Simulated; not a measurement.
# Gap series from Pb(100) / 4.75 Å vacuum / Pb(100), part 2 of 2

Wanted: the decay constant and apparent barrier from a series of gaps about Pb(100) / 4.75 Å vacuum / Pb(100).

unnamed code; plane-wave DFT, LDA, PAW files; density and current solved under bias between two reservoirs (Landauer), atoms on ideal sites; PAW set soft_1.

So far, I/V at the lowest positive bias, per cell (G₀): step 2 (gap of 4.75 Å) 0.263.

## (3) The sweep at 6.5 Å, gap 6.5 A, plane to plane

The electrodes are moved to 6.5 Å; the physical settings stay.

The cell differs from the one that the last finished run ended in (c 63.307 → 65.057 Å).

The input, input.yaml:

```yaml
crystal:
  lattice:
    - [3.5007442523, 0.0, 0.0]
    - [0.0, 3.5007442523, 0.0]
    - [0.0, 0.0, 65.0572]
  atoms:
    - { symbol: Pb, position: [0.0, 0.0, 0.1075976218] }
    - { symbol: Pb, position: [0.5, 0.5, 0.1456472151] }
    - { symbol: Pb, position: [0.0, 0.0, 0.1836968083] }
    - { symbol: Pb, position: [0.5, 0.5, 0.2217464016] }
    - { symbol: Pb, position: [0.0, 0.0, 0.2597959949] }
    - { symbol: Pb, position: [0.5, 0.5, 0.2978455882] }
    - { symbol: Pb, position: [0.0, 0.0, 0.3358951815] }
    - { symbol: Pb, position: [0.5, 0.5, 0.3739447748] }
    - { symbol: Pb, position: [0.0, 0.0, 0.411994368] }
    - { symbol: Pb, position: [0.5, 0.5, 0.4500439613] }
    - { symbol: Pb, position: [0.5, 0.5, 0.5499560387] }
    - { symbol: Pb, position: [0.0, 0.0, 0.588005632] }
    - { symbol: Pb, position: [0.5, 0.5, 0.6260552252] }
    - { symbol: Pb, position: [0.0, 0.0, 0.6641048185] }
    - { symbol: Pb, position: [0.5, 0.5, 0.7021544118] }
    - { symbol: Pb, position: [0.0, 0.0, 0.7402040051] }
    - { symbol: Pb, position: [0.5, 0.5, 0.7782535984] }
    - { symbol: Pb, position: [0.0, 0.0, 0.8163031917] }
    - { symbol: Pb, position: [0.5, 0.5, 0.8543527849] }
    - { symbol: Pb, position: [0.0, 0.0, 0.8924023782] }
kpoints:
  mp_grid: { grid: [6, 6, 1] }
hamiltonian:
  xc: lda
  pseudopotentials: { kind: paw, paw: { folder: soft_1 }, xc_functional: pbe }
scf:
  occupations: { method: fermi_dirac, width: 0.1 }
  max_iter: 80
output:
  current_voltage:
    leads: [[4, 6], [14, 16]]
    bias: [0.6]
    kmesh: [16, 16]
    de: 0.036
    electrode_ends: [9, 10]
  write_potential: true
  write_density: true
  volumetric_format: npy
```

Run with:

```
$ dft run input.yaml --threads 4 --pin off --max-ram 15360MiB --backend cpu --events-out ev --progress --plain --runs-dir out
```

Numbers of over 12 decimals in the logs are rounded to 6 here.

The log of the run:

```text
[...]
Crystal: 20 atoms, lattice volume = 797.290 Å³
Basis set: ecut = 420 eV, 15541 PW (Γ)
Bands: 168, of which v1, the nominal top of the filled ones, is band 140 counted from 1 (139 counted from 0)
Symmetry: 16 space group operations
[...]
k-points: 10 of 36
[...]
k-point 9: bands = [... 136 lower, 5.6556, 5.6556, 5.6566, 5.6566, 6.3163, 6.3163, 6.3178, 6.3178, ... 24 higher]
--- Current–voltage curve ---
[...]
electrodes : end at 29.28 and 35.78 Å
  density    : 213 bands, filled at a thermal energy of 1.000e-1 eV; current at 300 K
[...]
+0.6     6.6380e-7           6.9050e-7            6.6265e-7      2.4689e-10     +0.595           1.19e-2           49.5   10
  At 0 V the conductance is 1.1743e-6 S, 9.5823e12 S/m².
[key lines of the parts left out:]
SCF converged after 8 iterations
Free energy (F): -232080.717938 eV
Fermi energy:    7.325941 eV
```

Wall time 7.3 min (4 threads of Arm Neoverse V2, shared host); peak memory 4.5 GiB; 26 min of CPU time.

This step gave:

```yaml
free_energy: -232080.7179 eV
energy_at_zero_smearing: -232080.4852 eV
fermi_energy: 7.326 eV
conductance_at_0_v: 9.58e12 S/m²
conductance_at_0_v_per_cell: 0.01516 G₀
current_at_0p6_v: 6.64e-7 A
voltage_drop_at_0p6_v: 0.5948 V
i_v_at_the_lowest_positive_bias_per_cell: 0.01428 G₀
```

Cell area 12.255 Å². Table of current through one cell, I by bias:

| bias (V) | current through one cell, I (μA) |
| --- | --- |
| 0.000 | 0 |
| 0.600 | 0.664 |

I/V at 0.6 V is 0.01428 G0 per cell, against 0.2634 at 4.75 Å.

## (4) The sweep at 3.25 Å, gap 3.25 A, plane to plane

The gap changes to 3.25 Å.

The cell differs from the one that the last finished run ended in (c 65.057 → 61.807 Å).

input.yaml, the sections that differ from step 3:

```yaml
crystal:
  lattice:
    - [3.5007442523, 0.0, 0.0]
    - [0.0, 3.5007442523, 0.0]
    - [0.0, 0.0, 61.8072]
  atoms:
    - { symbol: Pb, position: [0.0, 0.0, 0.1132554136] }
    - { symbol: Pb, position: [0.5, 0.5, 0.1533057637] }
    - { symbol: Pb, position: [0.0, 0.0, 0.1933561139] }
    - { symbol: Pb, position: [0.5, 0.5, 0.233406464] }
    - { symbol: Pb, position: [0.0, 0.0, 0.2734568141] }
    - { symbol: Pb, position: [0.5, 0.5, 0.3135071642] }
    - { symbol: Pb, position: [0.0, 0.0, 0.3535575143] }
    - { symbol: Pb, position: [0.5, 0.5, 0.3936078645] }
    - { symbol: Pb, position: [0.0, 0.0, 0.4336582146] }
    - { symbol: Pb, position: [0.5, 0.5, 0.4737085647] }
    - { symbol: Pb, position: [0.5, 0.5, 0.5262914353] }
    - { symbol: Pb, position: [0.0, 0.0, 0.5663417854] }
    - { symbol: Pb, position: [0.5, 0.5, 0.6063921355] }
    - { symbol: Pb, position: [0.0, 0.0, 0.6464424857] }
    - { symbol: Pb, position: [0.5, 0.5, 0.6864928358] }
    - { symbol: Pb, position: [0.0, 0.0, 0.7265431859] }
    - { symbol: Pb, position: [0.5, 0.5, 0.766593536] }
    - { symbol: Pb, position: [0.0, 0.0, 0.8066438861] }
    - { symbol: Pb, position: [0.5, 0.5, 0.8466942363] }
    - { symbol: Pb, position: [0.0, 0.0, 0.8867445864] }
# kpoints, hamiltonian, scf, output: as in step 3
```

The log of the run:

```text
[...]
Crystal: 20 atoms, lattice volume = 757.460 Å³
Basis set: ecut = 420 eV, 14755 PW (Γ)
Bands: 168, of which v1, the nominal top of the filled ones, is band 140 counted from 1 (139 counted from 0)
Symmetry: 16 space group operations
[...]
k-points: 10 of 36
[...]
k-point 2: bands = [... 136 lower, 7.0963, 7.2946, 7.3371, 7.7699, 7.9959, 8.2878, 8.4058, 8.7855, ... 24 higher]
  k-point 9: bands = [... 136 lower, 6.1726, 6.1726, 6.3012, 6.3012, 6.8133, 6.8133, 6.9878, 6.9878, ... 24 higher]
--- Current–voltage curve ---
[...]
electrodes : end at 29.28 and 32.53 Å
  density    : 212 bands, filled at a thermal energy of 1.000e-1 eV; current at 300 K
[...]
At 0 V the conductance is 8.3919e-5 S, 6.8476e14 S/m².
[key lines of the parts left out:]
SCF converged after 8 iterations
Free energy (F): -232081.197175 eV
Fermi energy:    7.905622 eV
```

The job ended after 7.1 min (4 threads; peak memory 4.2 GiB; 26 min of CPU time).

Numbers from this step:

```yaml
free_energy: -232081.1972 eV
energy_at_zero_smearing: -232080.9555 eV
fermi_energy: 7.906 eV
conductance_at_0_v: 6.85e14 S/m²
conductance_at_0_v_per_cell: 1.083 G₀
current_at_0p6_v: 4.78e-5 A
voltage_drop_at_0p6_v: 0.3373 V
i_v_at_the_lowest_positive_bias_per_cell: 1.027 G₀
```

Cell area 12.255 Å². Current through one cell, I against bias:

| bias (V) | current through one cell, I (μA) |
| --- | --- |
| 0.000 | 0 |
| 0.600 | 47.8 |

I/V at 0.6 V is 1.027 G0 per cell, against 0.01428 at 6.5 Å.

By hand for the two widest gaps: β = ln(0.263/0.0143) / (6.5 − 4.75) Å = 1.67 Å⁻¹, and ħ²β²/8m = 0.9525 eV Å² × β² = 2.64 eV.

## (5) All levels side by side

Times are for 4 threads of Arm Neoverse V2, shared host. The runs compared:

| no. | gap (A, plane to plane) | I/V at the lowest positive bias, per cell (G₀) | current at 0.6 V (A) | time | memory (GiB) |
| --- | --- | --- | --- | --- | --- |
| 1 | 3.25 | 1.027 | 4.78e-5 | 7.1 min | 4.2 |
| 2 | 4.75 | 0.2634 | 1.22e-5 | 7.1 min | 4.9 |
| 3 | 6.5 | 0.01428 | 6.64e-7 | 7.3 min | 4.5 |

The runs together. The transmission per spin at 0 V, zone mean by energy, zero at the Fermi level:

| energy (eV) | 3.25 | 4.75 | 6.5 |
| --- | --- | --- | --- |
| -0.288 | 1.00 | 0.266 | 0.0127 |
| -0.252 | 1.02 | 0.272 | 0.0132 |
| -0.216 | 1.04 | 0.273 | 0.0133 |
| -0.180 | 1.05 | 0.276 | 0.0136 |
| -0.144 | 1.06 | 0.281 | 0.0140 |
| -0.108 | 1.07 | 0.284 | 0.0143 |
| -0.072 | 1.07 | 0.286 | 0.0146 |
| -0.036 | 1.08 | 0.287 | 0.0148 |
| 0.000 | 1.09 | 0.290 | 0.0151 |
| 0.036 | 1.10 | 0.291 | 0.0154 |
| 0.072 | 1.08 | 0.294 | 0.0158 |
| 0.108 | 1.08 | 0.298 | 0.0161 |
| 0.144 | 1.07 | 0.312 | 0.0165 |
| 0.180 | 1.08 | 0.342 | 0.0178 |
| 0.216 | 1.09 | 0.320 | 0.0193 |
| 0.252 | 1.10 | 0.321 | 0.0225 |
| 0.288 | 1.10 | 0.323 | 0.0516 |

## (6) What came out

```yaml
i_v_at_0p6_v_gap_3p25_a: 1.027 G0 per cell
i_v_at_0p6_v_gap_4p75_a: 0.2634 G0 per cell
i_v_at_0p6_v_gap_6p5_a: 0.01428 G0 per cell
decay_constant_beta_over_all_gaps: 1.33 Å⁻¹
decay_constant_beta_between_the_two_widest_gaps: 1.67 Å⁻¹
apparent_barrier_2beta_2_8m_from_the_widest_gaps: 2.64 eV
```

Between the two widest gaps the current (at 0.6 V) falls by a factor of 5.3 per ångström (β = 1.7 Å⁻¹), an apparent barrier of 2.6 eV. The gaps are counted from plane to plane of nuclei. Over all gaps β is 1.3 Å⁻¹, lower, since the current saturates towards contact (1.0 G0 per cell at 3.25 Å). An apparent barrier under the work function is expected while the two surface potentials overlap. At 0.6 V the share of the bias that falls between the cuts in the two leads rises from 56 % at 3.25 Å to 99.1 % at 6.5 Å. On every other k-point the current at 3.25 Å differs by up to 5.9 % (at 0.6 V), a sign, though no proof, that the mesh serves. Spin-orbit coupling is left out, which matters for Pb.

[Logs are printed without paths, hosts, clocks, repeated set-up lines and the standing remarks that a program may print on its own settings, such as how far it seeks lower states.]

[Hosts, paths, dates, database ids (printed as entryN), source tags and the programs' standing remarks are cut or masked in the printed files.]
